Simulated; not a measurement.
# BAs monolayer: modes against biaxial strain in the plane of the sheet, part 2 of 3

Wanted: the shifts of the zone-centre modes of BAs monolayer with strain.

DFT PBE, scalar-relativistic, plane waves, PAW; PAW set soft_1.

So far: The starting structure; Relaxation.

### 3. Tight relaxation

Phonons need small forces and stress, so the relaxation is finished with tight tolerances on 9×9×1 k points.

Contents of input.yaml:

```yaml
crystal:
  lattice:
    - [3.3844683208, 0.0, 0.0]
    - [-1.6922341604, 2.9310355441, 0.0]
    - [0.0, 0.0, 23.8]
  atoms:
    - { symbol: B, position: [0.3333333333, 0.6666666667, 0.4201680672] }
    - { symbol: As, position: [0.6666666667, 0.3333333333, 0.4201680672] }
  periodic: [true, true, false]
kpoints:
  mp_grid: { grid: [9, 9, 1] }
hamiltonian:
  xc: pbe
  pseudopotentials: { kind: paw, paw: { folder: soft_1 } }
scf:
  occupations: { method: fixed }
output:
  forces: true
  stress: true
  eigenvalues: true
  write_density: true
  write_potential: true
  elf: true
  volumetric_format: npy
relax:
  adjacent_minimum: "off"
  f_tol: 0.001
  max_steps: 60
  cell: { stress_2d_tol: 0.002 }
```

On the command line:

```sh
> dft run input.yaml --threads 4 --pin off --max-ram 16384MiB --backend cpu --events-out ev --progress --plain --runs-dir out
```

Numbers of over 12 decimals in the logs are rounded to 6 here.

Log:

```text
[...]
Crystal: 2 atoms, lattice volume = 236.096 Å³
Basis set: ecut = 420 eV, 4651 PW (Γ), exchange–correlation on 48×48×320 points (8 copies of the dense FFT grid, shifted against one another)
Bands: 13, of which v1, the nominal top of the filled ones, is band 9 counted from 1 (8 counted from 0)
Symmetry: 12 space group operations
[...]
k-points: 12 of 81 (time reversal used)
[...]
° read free of the cell's end (the report's vacuum.weakly_bound_levels)
--- Relaxed structure (1 steps of the walk, 1 accepted, 1 SCFs on fresh bases) ---
[...]
cell:  # Å, volume = 236.0959 Å³
    - [3.384468, 0.0, 0.0]
    - [-1.692234, 2.931036, 0.0]
    - [0.0, 0.0, 23.8]
  atoms:
    - { symbol: B, position: [0.333333, 0.666667, 0.420168] }
    - { symbol: As, position: [0.666667, 0.333333, 0.420168] }
[key lines of the parts left out:]
SCF converged after 7 iterations
Free energy (F): -5011.348326 eV
Fermi energy:    -4.908456 eV
P = ½ c Tr σ = -0.0002 N/m
```

Wall time 2.3 s (4 threads of Arm Neoverse V2, shared host); peak memory 0.46 GiB.

Little changed from the start: no atom moved by 0.005 Å and no cell edge by 0.1 %.

Valence density in the ab plane at fractional z = 0.420, with atoms of B and As within 0.2 Å of it. It is the smooth field of the valence electrons, not physical close to the nuclei.

Values in e/Å³, 14 rows by 14 columns, each cell a mean:
```
 0  0  0  0  0  1  1  1  1  0  0  0  0  0
 0  0  0  0  1  1  1  1  1  0  0  0  0  0
 0  0  0  1  1  1  1  1  1  0  0  0  0  0
 0  0  1  1  1  1  1  1  1  0  0  0  0  0
 1  1  1  1  0  0  1  1  1  1  1  1  0  1
 1  1  1  1  1  1  1  1  1  1  1  1  1  1
 1  1  1  1  1  1  1  1  1  3  6  5  2  1
 1  1  1  1  1  1  1  1  4 15 20 12  4  1
 1  0  0  0  0  1  1  3 14 35 33 14  3  1
 0  0  0  0  0  1  1  7 23 37 22  6  1  1
 0  0  0  0  0  1  2  6 15 15  6  2  1  0
 0  0  0  0  0  1  1  3  5  3  1  1  0  0
 0  0  0  0  0  1  1  1  1  1  1  0  0  0
 0  0  0  0  0  1  1  1  1  1  0  0  0  0
```
Columns run along a (3.4 Å), rows up along b (3.4 Å). Atoms in or near the plane, at fractional coordinates: B at (0.33, 0.67), As at (0.67, 0.33).

ELF in the ab plane at fractional z = 0.420, with atoms of B and As within 0.2 Å of it. It is the smooth field of the valence electrons, not physical close to the nuclei.

Ten even steps from '0' (0.00) to '9' (0.90):
```
00135799999753100
01246899998642100
23456666666543211
45665211256654333
67862000268765445
89961001699865557
99961016999765567
99962269998643468
99965699986311368
99866899862000268
87656787630000367
65445666410001466
43234555310013555
21123455432345543
00013456666665431
00013577888765310
00024689999864200
```
Columns run along a (3.4 Å), rows up along b (3.4 Å). Atoms in or near the plane, at fractional coordinates: B at (0.33, 0.67), As at (0.67, 0.33).

Electrostatic potential energy in the ab plane at fractional z = 0.420, with atoms of B and As within 0.2 Å of it. With pseudopotentials it is smooth inside the atoms' cores, unlike the true potential.

Ten even steps from '_' (-47 eV) to '@' (17 eV):
```
************++++++++++************
**********++==----==++************
********++--..__..--++************
******++::________::++************
****++--__________--++****++++++++
++++==..________..==++++==========
==++--__________--++==------------
==++--..____..--++==----==++==----
==++==--::--==++==--==**####**==--
==++++++++++++==--==##@@@@@@##==--
++**********++----**@@@@@@@@**----
************==--==##@@@@@@##==--==
**********++==--++##@@@@##++--==++
**********++==--==**##**==--==++**
**********++==----====----==++****
**********++==----------==++******
************++========++**********
```
Columns run along a (3.4 Å; values clipped at the 3rd and 97th percentile), rows up along b (3.4 Å). Atoms in or near the plane, at fractional coordinates: B at (0.33, 0.67), As at (0.67, 0.33).

The forces vanish by symmetry, within the tolerances set.

### 4. Modes at rest

Phonons follow from the second derivative of the energy, found here by linear response.

The modes at rest are the reference of the series.

input.yaml, the sections that differ from step 3:

```yaml
output:
  eigenvalues: true
phonons:
  method: dfpt
# crystal, kpoints, hamiltonian, scf: as in step 3
# relax: removed
```

Log:

```text
Warning: crystal.symmetry: narrowed to the stabiliser of the run's FFT grids — unitary ops 12 → 6. A phonons.method: dfpt run fills in the rows of the dynamical matrix that it does not solve by its symmetry operations, which is exact only for operations that map its FFT grids onto themselves: filled in by any other, the frequencies could depend on the order in which like atoms are typed, or, by more than the grids' own error, on where the crystal sits among the grids' points. Excluded: 6 operations. The run can therefore solve more perturbations, solve them on more k-points, or both, and cost more. [rest of the remark cut]
[...]
Crystal: 2 atoms, lattice volume = 236.096 Å³
Basis set: ecut = 420 eV, 4651 PW (Γ), exchange–correlation on 48×48×320 points (8 copies of the dense FFT grid, shifted against one another)
Bands: 13, of which v1, the nominal top of the filled ones, is band 9 counted from 1 (8 counted from 0)
Symmetry: 12 space group operations
k-points: 25 of 81 (irreducible under 2 space group operations, time reversal used)
[...]
SCF iter   1: F=—  HF=-5011.992368 eV  |F-HF|=—  |Δ(HF+E_count)|=         —  Δρ=2.64e-2  dr2=2.35e0  ethr=3.10e-3  ⟨swp⟩=6.0  Hψ=1921  notcnv=0  defer=43
[...]
SCF iter   9: F=-5011.348326 eV  HF=-5011.348326 eV  |F-HF|=4.91e-11  |Δ(HF+E_count)|=  7.00e-11  Δρ=1.78e-7  dr2=8.97e-11  ethr=1.00e-12  ⟨swp⟩=17.6  Hψ=3227  notcnv=0
SCF 1 converged in 9 iterations: F = -5011.348326 eV  dr2 = 8.97e-11
[...]
DFPT response loops at Γ: preconditioner auto → none (the input reference at scf.mixing.eps_inf says where Resta's filter doesn't serve); β = 0.50; Broyden in place of MSR1
SCF converged after 9 iterations
Free energy (F): -5011.348326 eV
[...]
Internal energy: -5011.348326 eV  (E = F + TS)
E sigma→0 (E₀):  -5011.348326 eV
Fermi energy:    -4.908458 eV
[...]
--- Band table (eV; the first three rows and the last of 25) ---
  k-point 0: bands = [... 5 lower, -18.7266, -8.8248, -6.4434, -6.4434, -1.3031 (-1.3032°), -1.1161 (-1.1162°), -0.2618, -0.0914]
  k-point 1: bands = [... 5 lower, -18.5566, -8.6319, -7.4925, -6.7965, -1.1074 (-1.1075°), -0.9687 (-0.9688°), -0.0538, 0.4668]
  k-point 2: bands = [... 5 lower, -18.0584, -9.4844, -8.0640, -7.5000, -1.5593, -0.4187 (-0.4189°), 0.2050, 0.6517]
  k-point 24: bands = [... 5 lower, -16.8600, -11.7078, -9.6105, -6.6421, -2.1895, 0.3707, 1.2244, 1.9842]
  ° read free of the cell's end (the report's vacuum.weakly_bound_levels)
--- Phonons (Γ-DFPT): 4 representative perturbations + reference, on 25 of 81 k-points (Σ response iterations 16) ---
  ASR residual: 2.948e-4 → 0.000e0 eV/Å²; symmetrization residual: 8.859e-7 eV/Å²
  The last average, over the group as it would stand without the narrowing to the FFT grids, took up to 1.066e-14 eV/Å² of the zone centre's force constants
  ASR residual per site (eV/Å²): 2.95e-4 2.35e-4
  Γ frequencies (cm⁻¹): 0.00 0.00 0.00 185.76 805.42 805.42
  non-analytic LO–TO correction: not included (Born effective charges unavailable; polar crystals: no LO–TO splitting at Γ)
```

Run time: 8.2 s. Hardware: 4 threads; peak memory 0.7 GiB.

Reading the cycles: dr2 is the Hartree energy of the density residual (eV), the measure of convergence; HF is the Harris–Foulkes estimate of the energy, which meets the free energy F at convergence.

This step gave:

| Quantity | Value |
| --- | --- |
| sum-rule residual before enforcement | 2.95e-4 eV/Å² |
| point group | -6m2 |
| highest optical mode at the zone centre (no LO-TO term) | 805.4 cm⁻¹ |
| lowest optical zone-centre mode | 185.8 cm⁻¹ |

Without the LO-TO term. Patterns of degenerate modes are one choice out of their space. Modes at Γ, with each element's share of the kinetic energy:

```tsv
mode	frequency (cm⁻¹)	symmetry	B %	As %
1	0.0	acoustic	13	87
2	0.0	acoustic	13	87
3	0.0	acoustic	13	87
4	185.8	A2''	87	13
5	805.4	E'	87	13
6	805.4	E'	87	13
```

Displacements in mode 4 (185.8 cm⁻¹), the largest set to 1:
```
B1   0.00  0.00  1.00
As2  0.00  0.00 -0.14
```

Displacements in mode 5 (805.4 cm⁻¹), the largest set to 1:
```
B1   0.00  1.00  0.00
As2  0.00 -0.14  0.00
```

Before it was imposed, the acoustic sum rule was missed by 2.9e-4 eV/Å². Small misses are needed for a sound result but don't prove that mesh and cutoff are converged. The lowest optical mode is real, 186 cm⁻¹.

### 5. Ground state of a member: biaxial strain of +5 % in the plane of the sheet

The cell takes a biaxial strain of +5 % in the plane of the sheet. The cell is held, and symmetry fixes the atoms.

input.yaml, the sections that differ from step 4:

```yaml
crystal:
  lattice:
    - [3.5536917368, 0.0, 0.0]
    - [-1.7768458684, 3.0775873213, 0.0]
    - [0.0, 0.0, 23.8]
  atoms:
    - { symbol: B, position: [0.3333333333, 0.6666666667, 0.4201680672] }
    - { symbol: As, position: [0.6666666667, 0.3333333333, 0.4201680672] }
  periodic: [true, true, false]
scf:
  occupations: { method: gaussian, width: 0.02 }
output:
  forces: true
  stress: true
  eigenvalues: true
# kpoints, hamiltonian: as in step 4
# phonons: removed
```

Log:

```text
[...]
Crystal: 2 atoms, lattice volume = 260.296 Å³
Basis set: ecut = 420 eV, 5065 PW (Γ), exchange–correlation on 48×48×320 points (8 copies of the dense FFT grid, shifted against one another)
Bands: 13, of which v1, the nominal top of the filled ones, is band 9 counted from 1 (8 counted from 0)
Symmetry: 12 space group operations
[...]
k-points: 12 of 81 (time reversal used)
[...]
SCF iter   1: F=—  HF=-5011.475391 eV  |F-HF|=—  |Δ(HF+E_count)|=         —  Δρ=1.95e-2  dr2=1.30e0  ethr=3.10e-3  ⟨swp⟩=9.0  Hψ=1196  notcnv=0
[...]
SCF iter   9: F=-5011.134970 eV  HF=-5011.134970 eV  |F-HF|=2.09e-11  |Δ(HF+E_count)|=   2.26e-8  Δρ=3.38e-7  dr2=2.91e-10  ethr=5.56e-10  ⟨swp⟩=5.2  Hψ=537  notcnv=0
SCF 1 converged in 9 iterations: F = -5011.134970 eV  dr2 = 2.91e-10
[...]
SCF converged after 9 iterations
Free energy (F): -5011.134970 eV
[...]
Internal energy: -5011.134970 eV  (E = F + TS)
E sigma→0 (E₀):  -5011.134970 eV
Fermi energy:    -4.690000 eV
[...]
--- 2D stress c σ (N/m, compression-positive) ---
       -6.072886      -0.000000       0.000000
        0.000000      -6.072886       0.000000
        0.000000       0.000000       0.000000
  P = ½ c Tr σ = -6.0729 N/m
--- Band table (eV; the first three rows and the last of 12) ---
  k-point 0: bands = [... 5 lower, -18.1925, -8.4493, -6.7281, -6.7281, -3.0409, -1.1943, -0.7642, -0.7642]
  k-point 1: bands = [... 5 lower, -18.0435, -8.2798, -7.7928, -7.0237, -2.4446, -1.0157 (-1.0159°), -0.5342, -0.1352]
  k-point 2: bands = [... 5 lower, -17.6100, -9.6478, -7.7817, -7.6226, -2.4886, -0.5134 (-0.5133°), -0.4486, 0.5292]
  k-point 11: bands = [... 5 lower, -15.7898, -12.6596, -10.4681, -5.1064, -4.2736, 0.6200, 1.3464, 2.8549]
  ° read free of the cell's end (the report's vacuum.weakly_bound_levels)
```

Wall time 1.2 s (4 threads); peak memory 0.44 GiB; 4 s of CPU time.

This step gave:

```
gap on the k-mesh : 0.8327 eV
area per atom     : 5.468 Å²
```

The forces vanish by symmetry.

### 6. Modes of this member: biaxial strain of +5 % in the plane of the sheet

The zone-centre modes follow for biaxial strain of +5 % in the plane of the sheet.

input.yaml: that of step 5 with these lines changed.

```diff
@@ -15,6 +15,6 @@
 scf:
-  occupations: { method: gaussian, width: 0.02 }
+  occupations: { method: fixed }
 output:
-  forces: true
-  stress: true
   eigenvalues: true
+phonons:
+  method: dfpt
```

Log:

```text
[...]
Crystal: 2 atoms, lattice volume = 260.296 Å³
Basis set: ecut = 420 eV, 5065 PW (Γ), exchange–correlation on 48×48×320 points (8 copies of the dense FFT grid, shifted against one another)
Bands: 13, of which v1, the nominal top of the filled ones, is band 9 counted from 1 (8 counted from 0)
Symmetry: 12 space group operations
k-points: 25 of 81 (irreducible under 2 space group operations, time reversal used)
[...]
SCF iter   1: F=—  HF=-5011.474825 eV  |F-HF|=—  |Δ(HF+E_count)|=         —  Δρ=1.95e-2  dr2=1.30e0  ethr=3.10e-3  ⟨swp⟩=5.8  Hψ=1865  notcnv=0  defer=44
[...]
SCF iter  10: F=-5011.134970 eV  HF=-5011.134970 eV  |F-HF|=6.37e-12  |Δ(HF+E_count)|=  5.46e-11  Δρ=4.09e-8  dr2=4.54e-12  ethr=1.00e-12  ⟨swp⟩=16.5  Hψ=2929  notcnv=0
SCF 1 converged in 10 iterations: F = -5011.134970 eV  dr2 = 4.54e-12
[...]
SCF converged after 10 iterations
Free energy (F): -5011.134970 eV
[...]
Internal energy: -5011.134970 eV  (E = F + TS)
E sigma→0 (E₀):  -5011.134970 eV
Fermi energy:    -5.106387 eV
[...]
--- Band table (eV; the first three rows and the last of 25) ---
  k-point 0: bands = [... 5 lower, -18.1925, -8.4494, -6.7281, -6.7281, -3.0409, -1.1944, -0.7642, -0.7642]
  k-point 1: bands = [... 5 lower, -18.0435, -8.2798, -7.7928, -7.0237, -2.4446, -1.0157 (-1.0159°), -0.5342, -0.1352]
  k-point 2: bands = [... 5 lower, -17.6100, -9.6478, -7.7817, -7.6226, -2.4886, -0.5134 (-0.5134°), -0.4486, 0.5292]
  k-point 24: bands = [... 5 lower, -16.5936, -11.6996, -9.4104, -6.5443, -2.6196, -0.6653, 0.7578, 1.1577]
  ° read free of the cell's end (the report's vacuum.weakly_bound_levels)
[...]
ASR residual: 1.311e-4 → 0.000e0 eV/Å²; symmetrization residual: 1.293e-6 eV/Å²
[...]
ASR residual per site (eV/Å²): 1.31e-4 4.24e-5
  Γ frequencies (cm⁻¹): 0.00 0.00 0.00 193.12 659.54 659.54
[...]
```

Elapsed: 9.6 s, on 4 threads; peak memory 0.73 GiB; 35 s of CPU time.

This step gave:

```
sum-rule residual before enforcement                    : 1.31e-4 eV/Å²
highest optical mode at the zone centre (no LO-TO term) : 659.5 cm⁻¹
lowest optical zone-centre mode                         : 193.1 cm⁻¹
```

[end of part 2 of 3]

[Logs are printed without paths, hosts, clocks, repeated set-up lines and the standing remarks that a program may print on its own settings, such as how far it seeks lower states.]

[Hosts, paths, dates, database ids (printed as entryN), source tags and the programs' standing remarks are cut or masked in the printed files.]
